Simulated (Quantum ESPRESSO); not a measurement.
# KZnCl3 (invented, perovskite type): band edges, effective masses and transport

Wanted: the gap, valleys, effective masses and constant-relaxation-time transport of KZnCl3 (invented, perovskite type).

Main program and level: Quantum ESPRESSO 7.5; DFT PBEsol, scalar-relativistic, plane waves, GBRV ultrasoft pseudopotentials.

## 1. Starting point

The structure is cubic, space group Pm-3m (No. 221). The conventional cell has a = 5.100 Å, b = 5.100 Å, c = 5.100 Å, α = 90.00°, β = 90.00°, γ = 90.00°. Nearest to K lie 12 Cl at 3.61 Å. Nearest to Zn lie 6 Cl at 2.55 Å. Cl has 2 Zn at 2.55 Å and 4 K at 3.61 Å nearest. Farther neighbours and most contacts between anions are not listed.

## 2. A first look on a coarse mesh

A cheap first run: it tells metal from semiconductor and sets the mesh and the occupations of what follows.

probe.in reads:

```
 &control
    calculation='scf',
    prefix='x',
    outdir='./tmp',
    pseudo_dir='./pseudo',
    tprnfor=.true.,
    tstress=.true.,
    verbosity='high',
 /
 &system
    ibrav=0,
    nat=5,
    ntyp=3,
    ecutwfc=45.0,
    ecutrho=270.0,
    occupations='smearing',
    smearing='gaussian',
    degauss=0.01,
 /
 &electrons
    conv_thr=1.0d-07,
    mixing_beta=0.7,
    electron_maxstep=100,
 /
ATOMIC_SPECIES
 K      39.0983  K.upf
 Zn     65.3800  Zn.upf
 Cl     35.4500  Cl.upf
CELL_PARAMETERS angstrom
     5.100000000    0.000000000    0.000000000
     0.000000000    5.100000000    0.000000000
     0.000000000    0.000000000    5.100000000
ATOMIC_POSITIONS crystal
 K      0.000000000   0.000000000   0.000000000
 Zn     0.500000000   0.500000000   0.500000000
 Cl     0.500000000   0.500000000   0.000000000
 Cl     0.500000000   0.000000000   0.500000000
 Cl     0.000000000   0.500000000   0.500000000
K_POINTS automatic
 4 4 4 0 0 0
```

Launch:

```sh
OMP_NUM_THREADS=1 mpirun -n 4 pw.x -nk 4 -in probe.in > probe.out
```

Output:

```text
Program PWSCF v.7.5

     This program is part of the open-source Quantum ESPRESSO suite
     for quantum simulation of materials; please cite
         "P. Giannozzi et al., J. Phys.:Condens. Matter 21 395502 (2009);
         "P. Giannozzi et al., J. Phys.:Condens. Matter 29 465901 (2017);
         "P. Giannozzi et al., J. Chem. Phys. 152 154105 (2020);
     in publications or presentations arising from this work. More details at

     Message from routine setup:
     using ibrav=0 with symmetry is DISCOURAGED, use correct ibrav instead

     G-vector sticks info
     --------------------
     sticks:   dense  smooth     PW     G-vecs:    dense   smooth      PW
     Sum        2001    1321    385                67283    36377    5743

     Using Slab Decomposition

     bravais-lattice index     =            0
     lattice parameter (alat)  =       9.6376  a.u.
     unit-cell volume          =     895.1733 (a.u.)^3
     number of atoms/cell      =            5
     number of atomic types    =            3
     number of electrons       =        50.00
     number of Kohn-Sham states=           30
     kinetic-energy cutoff     =      45.0000  Ry
     charge density cutoff     =     270.0000  Ry
     scf convergence threshold =      1.0E-07
     mixing beta               =       0.7000
     number of iterations used =            8  plain     mixing
     Exchange-correlation= SLA  PW   PSX  PSC
                           (   1   4  10   8   0   0   0)

     celldm(1)=   9.637603  celldm(2)=   0.000000  celldm(3)=   0.000000
     celldm(4)=   0.000000  celldm(5)=   0.000000  celldm(6)=   0.000000

     crystal axes: (cart. coord. in units of alat)
               a(1) = (   1.000000   0.000000   0.000000 )
               a(2) = (   0.000000   1.000000   0.000000 )
               a(3) = (   0.000000   0.000000   1.000000 )

     reciprocal axes: (cart. coord. in units 2 pi/alat)
               b(1) = (  1.000000  0.000000  0.000000 )
               b(2) = (  0.000000  1.000000  0.000000 )
               b(3) = (  0.000000  0.000000  1.000000 )

     PseudoPot. # 1 for K  read from file:
     ./pseudo/K.upf
     Pseudo is Ultrasoft + core correction, Zval =  9.0
     Using radial grid of  841 points,  6 beta functions with:
                l(1) =   0
                l(2) =   0
                l(3) =   1
                l(4) =   1
                l(5) =   2
                l(6) =   2
     Q(r) pseudized with  6 coefficients,  rinner =    1.500   1.500   1.500
                                                       1.500   1.500

     PseudoPot. # 2 for Zn read from file:
     ./pseudo/Zn.upf
     Pseudo is Ultrasoft, Zval = 20.0
     Using radial grid of  943 points,  6 beta functions with:
                l(1) =   0
                l(2) =   0
                l(3) =   1
                l(4) =   1
                l(5) =   2
                l(6) =   2
     Q(r) pseudized with  8 coefficients,  rinner =    1.100   1.100   1.100
                                                       1.100   1.100

     PseudoPot. # 3 for Cl read from file:
     ./pseudo/Cl.upf
     Pseudo is Ultrasoft + core correction, Zval =  7.0
     Using radial grid of  909 points,  6 beta functions with:
                l(1) =   0
                l(2) =   0
                l(3) =   1
                l(4) =   1
                l(5) =   2
                l(6) =   2
     Q(r) pseudized with  8 coefficients,  rinner =    1.300   1.300   1.300
                                                       1.300   1.300

     atomic species   valence    mass     pseudopotential
     K                 9.00    39.09830     K ( 1.00)
     Zn               20.00    65.38000     Zn( 1.00)
     Cl                7.00    35.45000     Cl( 1.00)

     48 Sym. Ops., with inversion, found

                                    s                        frac. trans.

      isym =  1     identity

 cryst.   s( 1) = (     1          0          0      )
                  (     0          1          0      )
                  (     0          0          1      )

 cart.    s( 1) = (  1.0000000  0.0000000  0.0000000 )
                  (  0.0000000  1.0000000  0.0000000 )
                  (  0.0000000  0.0000000  1.0000000 )

      isym =  2     180 deg rotation - cart. axis [0,0,1]

 cryst.   s( 2) = (    -1          0          0      )
                  (     0         -1          0      )
                  (     0          0          1      )

 cart.    s( 2) = ( -1.0000000  0.0000000  0.0000000 )
                  (  0.0000000 -1.0000000  0.0000000 )
                  (  0.0000000  0.0000000  1.0000000 )

      isym =  3     180 deg rotation - cart. axis [0,1,0]

 cryst.   s( 3) = (    -1          0          0      )
                  (     0          1          0      )
                  (     0          0         -1      )

 cart.    s( 3) = ( -1.0000000  0.0000000  0.0000000 )
                  (  0.0000000  1.0000000  0.0000000 )
                  (  0.0000000  0.0000000 -1.0000000 )

      isym =  4     180 deg rotation - cart. axis [1,0,0]

 cryst.   s( 4) = (     1          0          0      )
                  (     0         -1          0      )
                  (     0          0         -1      )

 cart.    s( 4) = (  1.0000000  0.0000000  0.0000000 )
                  (  0.0000000 -1.0000000  0.0000000 )
                  (  0.0000000  0.0000000 -1.0000000 )

      isym =  5     180 deg rotation - cart. axis [1,1,0]

 cryst.   s( 5) = (     0          1          0      )
[...]
cart.    s( 5) = (  0.0000000  1.0000000  0.0000000 )
[...]
isym =  6     180 deg rotation - cart. axis [1,-1,0]

 cryst.   s( 6) = (     0         -1          0      )
[...]
cart.    s( 6) = (  0.0000000 -1.0000000  0.0000000 )
[...]
isym =  7      90 deg rotation - cart. axis [0,0,-1]

 cryst.   s( 7) = (     0         -1          0      )
[...]
cart.    s( 7) = (  0.0000000  1.0000000  0.0000000 )
[...]
isym =  8      90 deg rotation - cart. axis [0,0,1]

 cryst.   s( 8) = (     0          1          0      )
[...]
cart.    s( 8) = (  0.0000000 -1.0000000  0.0000000 )
[...]
isym =  9     180 deg rotation - cart. axis [1,0,1]

 cryst.   s( 9) = (     0          0          1      )
[...]
cart.    s( 9) = (  0.0000000  0.0000000  1.0000000 )
[...]
isym = 10     180 deg rotation - cart. axis [-1,0,1]

[...]
k = 0.0000 0.2500 0.2500 (  4571 PWs)   bands (ev):

[...]
1.8726   5.2352   8.6317  10.0470  10.0774  10.8644

     occupation numbers
[...]
1.0000   0.0000   0.0000   0.0000   0.0000   0.0000

          k = 0.0000 0.2500-0.5000 (  4560 PWs)   bands (ev):

[...]
1.8657   6.4880   9.5660   9.7319  10.0410  10.9574

     occupation numbers
[...]
1.0000   0.0000   0.0000   0.0000   0.0000   0.0000

          k = 0.0000-0.5000-0.5000 (  4540 PWs)   bands (ev):

[...]
2.1551   7.6883   9.1683   9.1683  10.2418  10.9724

     occupation numbers
[...]
1.0000   0.0000   0.0000   0.0000   0.0000   0.0000

          k = 0.2500 0.2500 0.2500 (  4569 PWs)   bands (ev):

[...]
1.8753   5.7436   8.9394  10.1230  10.1230  10.5050

     occupation numbers
[...]
1.0000   0.0000   0.0000   0.0000   0.0000   0.0000

          k = 0.2500 0.2500-0.5000 (  4538 PWs)   bands (ev):

[...]
1.9320   6.8452   9.0674   9.5324   9.9849  10.1235

     occupation numbers
[...]
1.0000   0.0000   0.0000   0.0000   0.0000   0.0000

          k = 0.2500-0.5000-0.5000 (  4560 PWs)   bands (ev):

[...]
2.1630   7.8976   8.6526   8.6526   9.2912  10.0201

     occupation numbers
[...]
1.0000   1.0000   1.0000   1.0000   1.0000   1.0000   1.0000   1.0000
     1.0000   1.0000   1.0000   1.0000   1.0000   1.0000   1.0000   1.0000
     1.0000   0.0000   0.0000   0.0000   0.0000   0.0000

          k =-0.5000-0.5000-0.5000 (  4632 PWs)   bands (ev):

  -121.7076 -76.0522 -76.0522 -76.0522 -25.6494 -10.7890 -10.7890 -10.7890
    -9.1935  -9.1935  -9.1935  -3.3935  -3.3935  -3.0621  -3.0621  -3.0621
    -3.0249   0.4063   0.4063   0.4063   1.9425   1.9425   2.1710   2.1710
     2.1710   8.2047   8.2047   8.2047   8.7493   9.4490

     occupation numbers
     1.0000   1.0000   1.0000   1.0000   1.0000   1.0000   1.0000   1.0000
     1.0000   1.0000   1.0000   1.0000   1.0000   1.0000   1.0000   1.0000
     1.0000   1.0000   1.0000   1.0000   1.0000   1.0000   1.0000   1.0000
     1.0000   0.0000   0.0000   0.0000   0.0000   0.0000

     the Fermi energy is     2.7279 ev

!    total energy              =    -618.27381211 Ry
     estimated scf accuracy    <          9.6E-09 Ry
     smearing contrib. (-TS)   =      -0.00000000 Ry
     internal energy E=F+TS    =    -618.27381211 Ry

     The total energy is F=E-TS. E is the sum of the following terms:
     one-electron contribution =    -575.72865146 Ry
     hartree contribution      =     299.96090826 Ry
     xc contribution           =     -78.68971233 Ry
     ewald contribution        =    -263.81635657 Ry

     convergence has been achieved in   9 iterations

     negative rho (up, down):  4.366E-02 0.000E+00

     Forces acting on atoms (cartesian axes, Ry/au):

     atom    1 type  1   force =     0.00000000    0.00000000    0.00000000
     atom    2 type  2   force =     0.00000000    0.00000000    0.00000000
     atom    3 type  3   force =     0.00000000    0.00000000    0.00000000
     atom    4 type  3   force =     0.00000000    0.00000000    0.00000000
     atom    5 type  3   force =     0.00000000    0.00000000    0.00000000
     The non-local contrib.  to forces
     atom    1 type  1   force =     0.00000000    0.00000000    0.00000000
     atom    2 type  2   force =     0.00000000    0.00000000    0.00000000
     atom    3 type  3   force =     0.00000000    0.00000000    0.00000000
     atom    4 type  3   force =     0.00000000    0.00000000    0.00000000
     atom    5 type  3   force =     0.00000000    0.00000000    0.00000000
     The ionic contribution  to forces
     atom    1 type  1   force =    -0.00000000   -0.00000000   -0.00000000
     atom    2 type  2   force =     0.00000000    0.00000000    0.00000000
     atom    3 type  3   force =     0.00000000    0.00000000   -0.00000000
     atom    4 type  3   force =     0.00000000   -0.00000000    0.00000000
     atom    5 type  3   force =    -0.00000000    0.00000000    0.00000000
     The local contribution  to forces
     atom    1 type  1   force =    -0.00000000    0.00000000    0.00000000
[...]
The core correction contribution to forces
[...]
The Hubbard contrib.    to forces
[...]
atom    3 type  3   force =     0.00000000    0.00000000    0.00000000
     atom    4 type  3   force =     0.00000000    0.00000000    0.00000000
     atom    5 type  3   force =     0.00000000    0.00000000    0.00000000
     The SCF correction term to forces
     atom    1 type  1   force =     0.00000000   -0.00000000   -0.00000000
     atom    2 type  2   force =     0.00000000    0.00000000    0.00000000
     atom    3 type  3   force =    -0.00000000    0.00000000    0.00000000
     atom    4 type  3   force =    -0.00000000   -0.00000000    0.00000000
     atom    5 type  3   force =    -0.00000000   -0.00000000    0.00000000

     Total force =     0.000000     Total SCF correction =     0.000000

     Computing stress (Cartesian axis) and pressure

     negative rho (up, down):  4.366E-02 0.000E+00
          total   stress  (Ry/bohr**3)                   (kbar)     P=      -43.96
  -0.00029886   0.00000000   0.00000000          -43.96        0.00        0.00
   0.00000000  -0.00029886   0.00000000            0.00      -43.96        0.00
   0.00000000   0.00000000  -0.00029886            0.00        0.00      -43.96

     kinetic stress (kbar)  10082.39      0.00      0.00
                                0.00  10082.39      0.00
                                0.00      0.00  10082.39

     local   stress (kbar) -12359.56      0.00     -0.00
                                0.00 -12359.56      0.00
                               -0.00      0.00 -12359.56

     nonloc. stress (kbar)   4025.62      0.00      0.00
                                0.00   4025.62      0.00
                                0.00      0.00   4025.62

     hartree stress (kbar)  16431.00      0.00      0.00
                                0.00  16431.00     -0.00
                                0.00     -0.00  16431.00

     exc-cor stress (kbar)  -1848.57      0.00     -0.00
                                0.00  -1848.57     -0.00
                               -0.00     -0.00  -1848.57

     corecor stress (kbar)  -1923.75      0.00      0.00
                                0.00  -1923.75      0.00
                                0.00      0.00  -1923.75

     ewald   stress (kbar) -14451.10      0.00      0.00
                                0.00 -14451.10      0.00
                                0.00      0.00 -14451.10

     hubbard stress (kbar)      0.00      0.00      0.00
                                0.00      0.00      0.00
                                0.00      0.00      0.00

     DFT-D   stress (kbar)      0.00      0.00      0.00
[...]
XDM     stress (kbar)      0.00      0.00      0.00
[...]
dft-nl  stress (kbar)      0.00      0.00      0.00
                                0.00      0.00      0.00
                                0.00      0.00      0.00

     TS-vdW  stress (kbar)      0.00      0.00      0.00
                                0.00      0.00      0.00
                                0.00      0.00      0.00

     MDB     stress (kbar)      0.00      0.00      0.00
                                0.00      0.00      0.00
                                0.00      0.00      0.00

     3D-RISM stress (kbar)      0.00      0.00      0.00
                                0.00      0.00      0.00
                                0.00      0.00      0.00

     Writing all to output data dir ./tmp/x.save/ :
     XML data file, charge density, pseudopotentials, collected wavefunctions

   JOB DONE.
```

Run time: 13 s. Hardware: 4 MPI ranks of Intel Xeon Platinum 8488C (Sapphire Rapids), shared host; peak memory 0.16 GiB; 50 s of CPU time.

A gap read on the k-mesh alone can miss the band edges.

Numbers from this step:

```yaml
free_energy: -8412.0438 eV
energy_per_atom: -1682.4088 eV
volume_per_atom: 26.53 Å³
pressure: -4.396 GPa
gap_on_the_ground_state_mesh: 1.078 eV
```

The cell starts stretched (-4.4 GPa), and the mesh shows a gap of 1.08 eV.

(Continued in part 2 of 6.)

[Launcher and loader lines and one remark on files are left out of these logs.]

[Logs are printed without paths, hosts, clocks, repeated set-up lines and the standing remarks that a program may print on its own settings, such as how far it seeks lower states.]

[Hosts, paths, dates, database ids (printed as entryN), source tags and the programs' standing remarks are cut or masked in the printed files.]
